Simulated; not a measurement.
# The 3-layer 2H-WSSe (2H stacking) under a gate, part 2 of 2

Aim: charge, voltage and capacitance of the 3-layer 2H-WSSe (2H stacking) in a field-effect set-up.

Plane-wave DFT, PBE-D3(BJ), built-in PAW.

So far. Step 9 (Gated layer, added electrons -10×10¹³ per cm²): Against the uncharged case this takes -7.62 V.

### 10. The series together

This step: plane-wave DFT, PBE-D3(BJ), built-in PAW; charging by gates.

The potential behind each gate is read from every run and counted from the uncharged case.

Voltage on the gate against the layer's Fermi level, from the uncharged case. Table of gate voltage by added electrons:

```
added electrons (10¹³ per cm²)  gate voltage (V)
                        -10.00             -7.62
                         -3.00             -2.38
                         -1.00            -0.853
                          0.00                 0
                          1.00              1.08
                          3.00              3.04
                         10.00              8.48
```

Charge step over voltage step between neighbouring densities. Total capacitance against added electrons:

```
added electrons (10¹³ per cm²)  total capacitance (µF/cm²)
                         -6.50                        2.14
                         -2.00                        2.10
                         -0.50                        1.88
                          0.50                        1.48
                          2.00                        1.64
                          6.50                        2.06
```

Work function of the face away from the gate. Table of work function of the far face by added electrons:

```
added electrons (1e13 /cm²)  work function of the far face (eV)
                     -10.00                                3.64
                      -3.00                                3.61
                      -1.00                                3.59
                       0.00                                3.51
                       1.00                                3.42
                       3.00                                3.42
                      10.00                                3.46
```

By hand: 10¹³ electrons per cm² are 0.001 e/Å², which by Gauss's law end a field of 0.181 V/Å. At 10×10¹³ holes per cm² the field towards a gate is 1.810 V/Å, which over the 5 Å from the outer atoms would drop 9.05 V; the run needs 7.62 V.

### 11. Varying the input

This step: plane-wave DFT, PBE-D3(BJ), built-in PAW.

A run with a changed input: it repeats the earlier run at 1 × 10¹³ added electrons per cm² with basis.ecutwfc to 300 eV, scf.mixing.algorithm to msr1 and scf.mixing.beta to 0.1.

input.yaml

```yaml
crystal:
  lattice:
    - [3.2169687035, 0.0, 0.0]
    - [-1.6084843518, 2.7859766204, 0.0]
    - [0.0, 0.0, 62.6390496756]
  atoms:
    - { symbol: Se, position: [0.3333333333, 0.6666666667, 0.37436711] }
    - { symbol: W, position: [0.0, 0.0, 0.4018147783] }
    - { symbol: S, position: [0.3333333333, 0.6666666667, 0.4264337104] }
    - { symbol: Se, position: [0.0, 0.0, 0.4739930227] }
    - { symbol: W, position: [0.3333333333, 0.6666666667, 0.5014118] }
    - { symbol: S, position: [0.0, 0.0, 0.5260207158] }
    - { symbol: Se, position: [0.3333333333, 0.6666666667, 0.5735537204] }
    - { symbol: W, position: [0.0, 0.0, 0.6009872082] }
    - { symbol: S, position: [0.3333333333, 0.6666666667, 0.62563289] }
  periodic: [true, true, false]
  symmetry: { detect: true }
total_charge: -0.008962
kpoints:
  mp_grid: { grid: [36, 36, 1] }
hamiltonian:
  xc: pbe
  dispersion: d3bj
scf:
  occupations: { method: fermi_dirac, width: 0.05 }
  convergence: { dr2_threshold: 1.0e-10 }
  mixing: { algorithm: msr1, beta: 0.1 }
output:
  forces: true
  eigenvalues: true
  write_potential: true
  write_density: true
  volumetric_format: npy
external_charges:
  - { charge: 0, barrier: 10, axis: 3, height: 42.689, sigma: 0.25 }
  - { charge: 0.008962, axis: 3, height: 44.189, sigma: 0.5 }
basis:
  ecutwfc: "300 eV"
```

On the command line:

```sh
dft run input.yaml --threads 4 --pin off --max-ram 12288MiB --backend cpu --events-out ev --progress --plain --runs-dir out
```

It took 3.1 min on 4 threads of Arm Neoverse V1, shared host; peak memory 2 GiB; 12 min of CPU time.

```
                                                                                quantity  this run  earlier run  difference
potential beyond the upper barrier and gate, less the barrier, from the Fermi level (eV)     4.402        4.402      5.0e-4
```

Nothing in the table moves by 0.01 in its unit. The run took 20 SCF cycles against 24.

The change did no harm here.

### 12. Varying the input

This step: plane-wave DFT, PBE-D3(BJ), built-in PAW, but for the change named below.

An input spoilt on purpose, to show how the run answers: it repeats the earlier run at 1 × 10¹³ added electrons per cm² with magnetization to spin_polarized: true, initial_magnetization: 40, and scf.max_iter set to 60.

input.yaml: that of step 11 with these lines changed.

```diff
@@ -26,3 +26,3 @@
   convergence: { dr2_threshold: 1.0e-10 }
-  mixing: { algorithm: msr1, beta: 0.1 }
+  max_iter: 60
 output:
@@ -36,3 +36,4 @@
   - { charge: 0.008962, axis: 3, height: 44.189, sigma: 0.5 }
-basis:
-  ecutwfc: "300 eV"
+magnetization:
+  spin_polarized: true
+  initial_magnetization: 40
```

It took 10 min on 4 threads; peak memory 6.9 GiB.

Residual by cycle:

cycle, log10 residual and a bar from the least value:
```
        1        1.7 ##############################
        2        0.6 ##########################
        4        0.7 ##########################
        5       -0.5 ######################
        6       -0.7 #####################
        7       -1.6 ##################
        9       -2.4 ###############
       10       -3.9 #########
       11       -4.7 ######
       12       -4.7 ######
       14       -6.2 
       15       -6.4
```

The run was cut off at its time limit.

After 15 cycles the residual stands at 4.4e-7.

The program's message: “Error: SIGTERM received: cancelled by the caller after 15 completed SCF iterations”

The fault put into the input: an impossible spin.

### 13. Outcome

```json
{"gap with uncharged gates": "0.383 eV", "gate voltage at 10×10¹³ holes per cm²": "-7.62 V", "gate voltage at 10×10¹³ electrons per cm²": "+8.48 V", "total capacitance near 6.5×10¹³ holes per cm²": "2.14 µF/cm²"}
```

In words: Putting 10×10¹³ holes per cm² on the layer takes -7.62 V on the gate; how far the Fermi level moves against the bands is taken for single layers without spin and with an even electron count alone. Between the first holes and the first electrons the voltage runs over 1.94 V: the drop across the plates for that charge, plus the way of the Fermi level through the region of the 0.38 eV gap. The zero of the voltage lies where the smearing puts the uncharged Fermi level. Plates 5 Å apart would give 1.77 µF/cm² in vacuum; the computed total runs from 1.5 to 2.14 µF/cm². A value over that of the plates means that the screening charge has its centre outside the outer atoms; a low density of states works the other way. Few carriers sample few k-points, so the slopes at the lowest densities depend on the mesh and on the temperature. The gates are charged sheets behind model barriers, not atoms. Spin-orbit coupling is left out, which matters for the bands of elements this heavy.

[Logs are printed without paths, hosts, clocks, repeated set-up lines and the standing remarks that a program may print on its own settings, such as how far it seeks lower states.]

[Hosts, paths, dates, database ids (printed as entryN), source tags and the programs' standing remarks are cut or masked in the printed files.]

[Maps of the electrostatic potential energy from the program leave out the sawtooth potential of an applied field or a dipole correction, so their vacuum need not be flat; planar profiles and work functions include it.]
